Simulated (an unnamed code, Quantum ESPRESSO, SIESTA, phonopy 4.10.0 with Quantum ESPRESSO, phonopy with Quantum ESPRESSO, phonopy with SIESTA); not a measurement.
**CsNa (Pm-3m): phonons from several programs**

Wanted: supercells of CsNa (Pm-3m) of one size, with several sources of forces.

Calculated with Quantum ESPRESSO 7.5; DFT LDA, plane waves, GBRV ultrasoft pseudopotentials (first level).

The structure was built from a prototype and need not be the compound's stable phase.

### Step 1. Set-up

It takes space group Pm-3m (No. 221, cubic). The conventional cell has a = 4.494 Å, b = 4.494 Å, c = 4.494 Å, α = 90.00°, β = 90.00°, γ = 90.00°. Cs has 8 Na at 3.89 Å nearest. Nearest to Na lie 8 Cs at 3.89 Å. Farther neighbours are not listed.

### Step 2. A first look

A cheap run with smearing and empty bands tells whether the crystal has a gap, which sets the smearing width and the k meshes later on.

This step: DFT LDA, scalar-relativistic, plane waves, PAW; PAW set soft_1 (unnamed code).

Input file input.yaml:

```yaml
crystal:
  lattice:
    - [4.49449, 0.0, 0.0]
    - [0.0, 4.49449, 0.0]
    - [0.0, 0.0, 4.49449]
  atoms:
    - { symbol: Cs, position: [0.0, 0.0, 0.0] }
    - { symbol: Na, position: [0.5, 0.5, 0.5] }
kpoints:
  mp_grid: { grid: [4, 4, 4] }
hamiltonian:
  xc: lda
  pseudopotentials: { kind: paw, paw: { folder: soft_1 }, xc_functional: pbe }
scf:
  occupations: { method: gaussian, width: 0.1 }
output:
  forces: true
  stress: true
  eigenvalues: true
```

Started as:

```sh
dft run input.yaml --threads 8 --pin off --max-ram 17408MiB --backend cpu --events-out ev --progress --plain --runs-dir out
```

Numbers of over 12 decimals in the logs are rounded to 6 here.

Log:

```text
Engine: dft, aarch64-unknown-linux-gnu
Pseudopotentials: kind: paw
Pseudopotential: Cs, paw, valence charge 9, recommended cutoff 420 eV (normal), soft_1/Cs.paw
Pseudopotential: Na, paw, valence charge 9, recommended cutoff 420 eV (normal), soft_1/Na.paw
Functional definition: SPW92
  exchange = slater_x
  correlation = pw_c
Crystal: 2 atoms, lattice volume = 90.791 Å³
Basis set: ecut = 420 eV, 1791 PW (Γ)
Bands: 13, of which v1, the nominal top of the filled ones, is band 9 counted from 1 (8 counted from 0)
Symmetry: 48 space group operations
Space group: Pm-3m (ITA 221), of the structure as read, at distance tolerance 4.5e-5 Å
k-points: 10 of 64
Non-local potential: Cs, projectors of the file, l = 0: 3, l = 1: 2, l = 2: 2, l = 3: 2
Non-local potential: Na, projectors of the file, l = 0: 3, l = 1: 2, l = 2: 1
PAW form: soft (Blöchl's): semilocal exchange-correlation on the pseudo side does not see the compensation charge
[...]
E_ewald      = -944.422480
  E_core_change = 0.411450  (= ΣΔE_core)
  E_smearing   = -0.004343  (= −TS)
  E_closure    = -0.000000  (closes the sum)
  Σ components = -6971.395926   (vs F -6971.395926, Δ=0.00e0)
--- Forces (eV/Å), atoms counted from 1 ---
  atom   1  Cs    -0.00000000     0.00000000     0.00000000
  atom   2  Na     0.00000000     0.00000000    -0.00000000
  max |Σ_I F_I| component: 6.51e-29 eV/Å
--- Stress (GPa, compression-positive) ---
        1.678721       0.000000       0.000000
        0.000000       1.678721      -0.000000
        0.000000      -0.000000       1.678721
  P = ⅓ Tr σ = 1.6787 GPa (16.787 kbar)
--- Band table (eV; the first three rows and the last of 10) ---
  k-point 0: bands = [... 5 lower, -5.5070, -5.5070, -5.5070, 1.8094, 5.5975, 5.5975, 9.3980, 9.3980]
  k-point 1: bands = [... 5 lower, -5.7698, -5.4837, -5.4837, 2.4847, 5.5413, 5.9157, 7.9567, 7.9567]
  k-point 2: bands = [... 5 lower, -6.0080, -5.4600, -5.4600, 3.7807, 4.3057, 6.3881, 7.3239, 7.3239]
  k-point 9: bands = [... 5 lower, -5.8459, -5.8459, -5.8459, 4.7576, 4.7576, 4.7576, 6.8435, 9.2423]
[key lines of the parts left out:]
SCF converged after 6 iterations
Free energy (F): -6971.395926 eV
Fermi energy:    4.294442 eV
```

The job ended after 0.31 s (8 threads of Arm Neoverse V2, shared host; peak memory 0.33 GiB).

Worked out from the results:

```
pressure          : 1.679 GPa
volume per atom   : 45.40 Å³
gap on the k-mesh : 0 eV
```

No gap opens on this mesh, so smearing is kept; the start stands at 1.7 GPa.

### Step 3. Relaxing the cell, Quantum ESPRESSO LDA

A level has its own equilibrium cell, which is sought here; levels that aren't relaxed below take the first one's cell. Plane waves with GBRV ultrasoft potentials: the basis doesn't move with the atoms and converges with the cutoff.

This step: DFT LDA, plane waves, GBRV ultrasoft pseudopotentials (Quantum ESPRESSO 7.5).

Input file relax.py:

```python
import os
import numpy as np
from ase.io import read, write
from ase.calculators.espresso import Espresso, EspressoProfile
from ase.constraints import FixSymmetry
from ase.optimize import BFGS
from ase.filters import FrechetCellFilter

def calculator(label):
    return Espresso(profile=EspressoProfile(command='mpirun -n 8 pw.x -nk 8', pseudo_dir=os.path.abspath('pseudo')), directory=label,
                    pseudopotentials={'Cs': 'Cs.upf', 'Na': 'Na.upf'}, kpts=(10, 10, 10),
                    input_data=dict(ecutwfc=61.0, ecutrho=366.0, occupations='smearing', smearing='fd', degauss=0.00735, conv_thr=1e-10,
                                    mixing_beta=0.7, electron_maxstep=200, tprnfor=True, tstress=True))

atoms = read('POSCAR')
atoms.set_constraint(FixSymmetry(atoms, symprec=1e-3))
atoms.calc = calculator('relax')
opt = BFGS(FrechetCellFilter(atoms), trajectory='relax.traj')
if not opt.run(fmax=0.002, steps=80):
    raise RuntimeError('relaxation not converged')
print('cell', atoms.cell.cellpar().round(4), 'volume per atom', round(atoms.get_volume() / len(atoms), 4))
```

Input file POSCAR:

```
Cs Na
 1.0000000000000000
     4.4944899999999999    0.0000000000000000    0.0000000000000000
     0.0000000000000000    4.4944899999999999    0.0000000000000000
     0.0000000000000000    0.0000000000000000    4.4944899999999999
 Cs  Na 
   1   1
Direct
  0.0000000000000000  0.0000000000000000  0.0000000000000000
  0.5000000000000000  0.5000000000000000  0.5000000000000000
```

Started as:

```sh
python relax.py
```

Log:

```text
[clock times left out]
Step          Energy          fmax
BFGS:    0    -2151.747346        0.517458
BFGS:    1    -2151.758587        0.493010
BFGS:    2    -2151.878874        0.056764
BFGS:    3    -2151.881004        0.008899
BFGS:    4    -2151.881070        0.000273
cell [ 4.9164  4.9164  4.9164 90.     90.     90.    ] volume per atom 59.4185
```

The steps of the relaxation:

```tsv
step	energy less that of the first step (eV)	volume (Å³)
1	0.0000	90.79
2	-0.0112	91.80
3	-0.1315	114.81
4	-0.1337	118.20
5	-0.1337	118.84
```

```tsv
conventional cell, symmetrised	before	after	change
a (Å)	4.494	4.916	+9.4 %
b (Å)	4.494	4.916	+9.4 %
c (Å)	4.494	4.916	+9.4 %
volume (Å³/atom)	45.40	59.42	+30.9 %
```

Final coordinates:

```xyz
2
Lattice="4.9164 0.0000 0.0000 0.0000 4.9164 0.0000 0.0000 0.0000 4.9164" Properties=species:S:1:pos:R:3 pbc="T T T"
Cs    0.0000    0.0000    0.0000
Na    2.4582    2.4582    2.4582
```

Worked out from the results:

| Quantity | Value |
| --- | --- |
| volume per atom | 59.42 Å³ |

The cutoff is raised for this step, since the stress converges more slowly than the forces and a low one would shrink the cell.

### Step 4. Forces on displaced supercells, Quantum ESPRESSO LDA (own cell)

Moving one atom of a 2×2×2 supercell by 0.03 Å and reading all forces gives a row of force constants; symmetry keeps the number of cells small.

Input file forces.py:

```python
import os
import numpy as np
from ase.io import read, write
from ase.calculators.espresso import Espresso, EspressoProfile
from glob import glob

def calculator(label):
    return Espresso(profile=EspressoProfile(command='mpirun -n 8 pw.x -nk 8', pseudo_dir=os.path.abspath('pseudo')), directory=label,
                    pseudopotentials={'Cs': 'Cs.upf', 'Na': 'Na.upf'}, kpts=(4, 4, 4),
                    input_data=dict(ecutwfc=45.0, ecutrho=270.0, occupations='smearing', smearing='fd', degauss=0.00735, conv_thr=1e-10,
                                    mixing_beta=0.7, electron_maxstep=200, tprnfor=True, tstress=False))

forces = []
for name in sorted(glob('POSCAR-*')):
    atoms = read(name, format='vasp')
    atoms.calc = calculator(name.replace('POSCAR', 'disp'))
    forces.append(atoms.get_forces())
    print(name, 'energy', round(atoms.get_potential_energy(), 6), 'eV  largest force', round(float(abs(forces[-1]).max()), 5), 'eV/A', flush=True)
np.save('forces.npy', np.array(forces))
```

Input file POSCAR:

```
Cs Na
 1.0000000000000000
     4.9164376000000010    0.0000000000000000    0.0000000000000000
     0.0000000000000000    4.9164376000000010    0.0000000000000000
     0.0000000000000000    0.0000000000000000    4.9164376000000010
 Cs  Na 
   1   1
Direct
  0.0000000000000000  0.0000000000000000  0.0000000000000000
  0.5000000000000000  0.5000000000000000  0.5000000000000000
```

Input file displace.py:

```python
import phonopy
from phonopy.interface.calculator import read_crystal_structure, write_supercells_with_displacements

cell, info = read_crystal_structure('POSCAR', interface_mode='vasp')
ph = phonopy.Phonopy(cell, supercell_matrix=[2, 2, 2], primitive_matrix='P')
ph.generate_displacements(distance=0.03)
write_supercells_with_displacements('vasp', ph.supercell, ph.supercells_with_displacements)
ph.save('phonopy_disp.yaml')
print(len(ph.supercells_with_displacements), 'displaced supercells of', len(ph.supercell), 'atoms')
```

Started as:

```sh
python displace.py
python forces.py
```

Log:

```text
POSCAR-001 energy -17215.041773 eV  largest force 0.0206 eV/A
POSCAR-002 energy -17215.041953 eV  largest force 0.01268 eV/A
```

Hardware: 8 MPI ranks.

The largest force components lie between 0.013 and 0.021 eV/Å. The forces are taken at 45 Ry, well under the cutoff of the relaxation, so they carry a larger basis error.

### Step 5. Force constants by phonopy, Quantum ESPRESSO LDA (own cell)

Forces over shifts give the constants, symmetry fills in the rest, and the drift of the forces is removed so that the acoustic modes vanish at Γ. Only wavevectors that fit the supercell are exact.

Input file phonons.py:

```python
import numpy as np
import phonopy

ph = phonopy.load('phonopy_disp.yaml', produce_fc=False, is_nac=False)
f = np.load('forces.npy')
ph.forces = f - f.mean(axis=1, keepdims=True)
ph.produce_force_constants()
ph.symmetrize_force_constants()
ph.run_mesh([2, 2, 2], is_gamma_center=True)
for q, w, x in zip(ph.mesh.qpoints, ph.mesh.weights, ph.mesh.frequencies):
    print('q', np.round(q, 4), 'weight', w, 'THz', np.round(x, 3))
ph.run_mesh([15, 15, 15], is_gamma_center=True)
ph.run_thermal_properties(temperatures=[100, 300], cutoff_frequency=0.05)
for t, F, S, C in zip(*ph.thermal_properties.thermal_properties):
    print(f'T {t:.0f} K  F {F:.3f} kJ/mol  S {S:.3f} J/K/mol  Cv {C:.3f} J/K/mol')
```

Started as:

```sh
python phonons.py
```

Log:

```text
q [0. 0. 0.] weight 1 THz [0.    0.    0.    2.556 2.556 2.556]
q [-0.5  0.   0. ] weight 3 THz [0.93  0.93  1.237 1.69  2.328 2.328]
q [-0.5 -0.5  0. ] weight 3 THz [-0.286 -0.286  0.845  2.293  2.293  2.451]
q [-0.5 -0.5 -0.5] weight 1 THz [1.328 1.328 1.328 1.934 1.934 1.934]
T 100 K  F -2.200 kJ/mol  S 73.405 J/K/mol  Cv 46.082 J/K/mol
T 300 K  F -23.013 kJ/mol  S 125.714 J/K/mol  Cv 48.392 J/K/mol
```

Worked out from the results:

* share of modes beyond 3i cm⁻¹ on the dense interpolated mesh: 0.0135
* lowest frequency on the path: -9.656 cm⁻¹
* highest optical zone-centre mode (no LO-TO term): 85.27 cm⁻¹
* lowest optical zone-centre mode: 85.27 cm⁻¹
* lowest mode on the q mesh (acoustic ones at the zone centre apart): -9.56 cm⁻¹

No LO-TO term; unit eigenvectors of the mass-weighted matrix. Modes at Γ, with each element's share of the kinetic energy:

```tsv
mode	frequency (cm⁻¹)	symmetry	Cs %	Na %
1	0.0	T1u	85	15
2	0.0	T1u	85	15
3	0.0	T1u	85	15
4	85.3	T1u	15	85
5	85.3	T1u	15	85
6	85.3	T1u	15	85
```

Displacements in mode 5 (85.3 cm⁻¹), the largest set to 1:
```
Cs1  0.00 -0.17  0.00
Na2  0.00  1.00  0.00
```

Frequencies (cm⁻¹) at each irreducible wavevector; negative means imaginary. Frequencies by wavevector:

```tsv
q (fractions)	star	mode 1	mode 2	mode 3	mode 4	mode 5	mode 6
0 0 0	1	0	0	0	85.27	85.27	85.27
-0.5 0 0	3	31.04	31.04	41.28	56.38	77.65	77.65
-0.5 -0.5 0	3	-9.56	-9.56	28.2	76.48	76.48	81.77
-0.5 -0.5 -0.5	1	44.3	44.3	44.3	64.53	64.53	64.53
```

Phonopy, no LO-TO term. The phonon branches at the labelled points (cm⁻¹):

```tsv
point	branch 1	branch 2	branch 3	branch 4	branch 5	branch 6
Γ	0	0	0	85	85	85
halfway	21	21	24	74	82	82
X	31	31	41	56	78	78
halfway	15	29	30	69	77	80
M	-10	-10	28	76	76	82
halfway	-8	26	38	69	79	81
Γ	0	0	0	85	85	85
halfway	24	24	33	73	76	76
R	44	44	44	64	64	64
halfway	17	31	37	70	72	78
X	31	31	41	56	78	78
jump to R	44	44	44	64	64	64
halfway	27	27	37	72	72	74
M	-10	-10	28	76	76	82
```

The phonon branches as a text plot (rows in cm⁻¹):

```
     83 |****         ***    *********                          *
     79 |  * *********   ***** *     ***            ******    **
     75 |   *     *********   *       * ***       ** ***     ****
     71 |    *      **    ** *         ** ****   ****       **
     67 |          *        *              **** ***  **    *
     64 |     *                               **          *
     60 |        **                                    **
     56 |      **                                        *
     52 |
     48 |
     44 |                                     ****        **
     40 |      ****                         *** * **   *** **
     36 |     *             **        **   ***   *  ***      *
     32 |      *****       *            ****     *********  * *
     28 |    **  *  ********* *      *   **       *     *    * **
     24 |   **    * *     *  * *        *              *
     20 |   *      * *        *     *  *           *
     16 |  *             *     **     *             ***       *
     12 |           *           *  * *
      8 | *          *           *  *
      4 |*            *          * *                           *
      0 |                         *
     -4 |               *      ***
     -8 |             *********                                 *
         Γ      X      M          Γ            R        X|R     M
```

Phonopy on the run's constants, 11x11x11 mesh, Gaussian sigma 2.0 cm-1. The phonon density of states by wavenumber; read off at these points; values in 1/cm⁻¹/cell:

```tsv
wavenumber (cm⁻¹)	Cs	Na
-15.0	8.9e-5	4.1e-5
-10.0	0.00434	0.00173
-5.0	0.00739	0.00257
0.0	0.00333	0.00104
5.0	0.0235	0.00749
10.0	0.0269	0.00815
15.0	0.0504	0.0134
17.3	0.0573	0.0156
20.0	0.0463	0.0121
25.0	0.0723	0.0113
30.0	0.128	0.0125
35.0	0.117	0.0072
40.0	0.0397	0.00148
45.0	0.00387	9.5e-5
50.0	7.1e-6	0
55.0	4.0e-5	5.5e-4
60.0	8.7e-4	0.00693
65.0	0.00528	0.0364
70.0	0.0206	0.121
75.0	0.0280	0.148
76.4	0.0299	0.177
78.6	0.0267	0.210
80.0	0.0209	0.190
85.0	0.00329	0.0246
90.0	2.7e-5	1.8e-4
95.0	0	0
```

The thermal lines of the log leave the imaginary modes out and are not taken as results.

The lowest mode on the 2×2×2 mesh, acoustic ones at Γ apart, lies at -10 cm⁻¹.

### Step 6. Relaxing the cell, SIESTA LDA DZP

A level has its own equilibrium cell, which is sought here; levels that aren't relaxed below take the first one's cell. Strictly confined atomic orbitals (DZP) keep the basis small; forces then carry an error of the basis and a ripple from the real-space grid.

This step: DFT LDA, numerical atomic orbitals (DZP), PseudoDojo norm-conserving pseudopotentials converted to PSML (SIESTA 5.4.2).

Input file relax.py:

```python
import os
import numpy as np
from ase.io import read, write
from ase.units import Rydberg
from ase.calculators.siesta import Siesta
from ase.calculators.siesta.parameters import Species
from ase.constraints import FixSymmetry
from ase.optimize import BFGS
from ase.filters import FrechetCellFilter

def calculator(label):
    return Siesta(label='siesta', directory=label, command='mpirun -n 8 siesta < PREFIX.fdf > PREFIX.out', xc='PW92', basis_set='DZP',
                  energy_shift=0.005 * Rydberg, mesh_cutoff=800 * Rydberg, spin='non-polarized', pseudo_path=os.path.abspath('pseudo'), symlink_pseudos=True,
                  species=[Species(symbol=e, basis_set='DZP', pseudopotential=e + '.psml') for e in ['Cs', 'Na']],
                  fdf_arguments={'kgrid.MonkhorstPack': ['8 0 0 0.0', '0 8 0 0.0', '0 0 8 0.0'], 'SCF.DM.Tolerance': 1e-6, 'MaxSCFIterations': 200, 'SCF.MustConverge': True,
                                 'ElectronicTemperature': '0.1 eV', 'SCF.Mixer.Weight': 0.2, 'SCF.Mixer.History': 8, 'Diag.ParallelOverK': True,
                                 'Grid.CellSampling': ['0.5 0.5 0.0', '0.5 0.0 0.5', '0.0 0.5 0.5']})

atoms = read('POSCAR')
atoms.set_constraint(FixSymmetry(atoms, symprec=1e-3))
atoms.calc = calculator('relax')
opt = BFGS(FrechetCellFilter(atoms), trajectory='relax.traj')
if not opt.run(fmax=0.002, steps=80):
    raise RuntimeError('relaxation not converged')
print('cell', atoms.cell.cellpar().round(4), 'volume per atom', round(atoms.get_volume() / len(atoms), 4))
```

POSCAR is that of step 4.

Started as:

```sh
python relax.py
```

Log:

```text
[clock times left out]
Step          Energy          fmax
BFGS:    0    -1878.090991        0.264376
BFGS:    1    -1878.093886        0.247959
BFGS:    2    -1878.117016        0.032005
BFGS:    3    -1878.117459        0.004243
BFGS:    4    -1878.117464        0.000200
cell [ 5.093  5.093  5.093 90.    90.    90.   ] volume per atom 66.0529
```

Hardware: 8 MPI ranks.

Relaxation path:

```tsv
step	energy less that of the first step (eV)	volume (Å³)
1	0.0000	118.84
2	-0.0029	119.51
3	-0.0260	130.19
4	-0.0265	131.85
5	-0.0265	132.11
```

```tsv
conventional cell, symmetrised	before	after	change
a (Å)	4.916	5.093	+3.6 %
b (Å)	4.916	5.093	+3.6 %
c (Å)	4.916	5.093	+3.6 %
volume (Å³/atom)	59.42	66.05	+11.2 %
```

Final coordinates:

```xyz
2
Lattice="5.0930 0.0000 0.0000 0.0000 5.0930 0.0000 0.0000 0.0000 5.0930" Properties=species:S:1:pos:R:3 pbc="T T T"
Cs    0.0000    0.0000    0.0000
Na    2.5465    2.5465    2.5465
```

Worked out from the results:

- volume per atom: 66.05 Å³

Its volume is 11.2 % above that of the first level, more than one functional should allow: the basis or the potentials of one of the two are at fault.

### Step 7. Displaced cells, SIESTA LDA DZP (own cell)

Input file forces.py:

```python
import os
import numpy as np
from ase.io import read, write
from ase.units import Rydberg
from ase.calculators.siesta import Siesta
from ase.calculators.siesta.parameters import Species
from glob import glob

def calculator(label):
    return Siesta(label='siesta', directory=label, command='mpirun -n 8 siesta < PREFIX.fdf > PREFIX.out', xc='PW92', basis_set='DZP',
                  energy_shift=0.005 * Rydberg, mesh_cutoff=800 * Rydberg, spin='non-polarized', pseudo_path=os.path.abspath('pseudo'), symlink_pseudos=True,
                  species=[Species(symbol=e, basis_set='DZP', pseudopotential=e + '.psml') for e in ['Cs', 'Na']],
                  fdf_arguments={'kgrid.MonkhorstPack': ['4 0 0 0.0', '0 4 0 0.0', '0 0 4 0.0'], 'SCF.DM.Tolerance': 1e-6, 'MaxSCFIterations': 200, 'SCF.MustConverge': True,
                                 'ElectronicTemperature': '0.1 eV', 'SCF.Mixer.Weight': 0.2, 'SCF.Mixer.History': 8, 'Diag.ParallelOverK': True,
                                 'Grid.CellSampling': ['0.5 0.5 0.0', '0.5 0.0 0.5', '0.0 0.5 0.5']})

forces = []
for name in sorted(glob('POSCAR-*')):
    atoms = read(name, format='vasp')
    atoms.calc = calculator(name.replace('POSCAR', 'disp'))
    forces.append(atoms.get_forces())
    print(name, 'energy', round(atoms.get_potential_energy(), 6), 'eV  largest force', round(float(abs(forces[-1]).max()), 5), 'eV/A', flush=True)
np.save('forces.npy', np.array(forces))
```

Input file POSCAR:

```
Cs Na
 1.0000000000000000
     5.0930028999999992    0.0000000000000000    0.0000000000000000
     0.0000000000000000    5.0930028999999992    0.0000000000000000
     0.0000000000000000    0.0000000000000000    5.0930028999999992
 Cs  Na 
   1   1
Direct
  0.0000000000000000  0.0000000000000000  0.0000000000000000
  0.5000000000000000  0.5000000000000000  0.5000000000000000
```

displace.py is that of step 4.

Started as:

```sh
python displace.py
python forces.py
```

Log:

```text
POSCAR-001 energy -15024.652727 eV  largest force 0.0226 eV/A
POSCAR-002 energy -15024.652857 eV  largest force 0.01372 eV/A
```

Worked out from the results:

```yaml
net_force_left_over_by_displaced_cell: 1.00e-5, 0 eV/Å
```

The largest force components lie between 0.014 and 0.023 eV/Å.

(Continued in part 2 of 2.)

[Host names and launcher messages were left out of these logs when they were recorded.]

[Logs are printed without paths, hosts, clocks, repeated set-up lines and the standing remarks that a program may print on its own settings, such as how far it seeks lower states.]

[Hosts, paths, dates, database ids (printed as entryN), source tags and the programs' standing remarks are cut or masked in the printed files.]
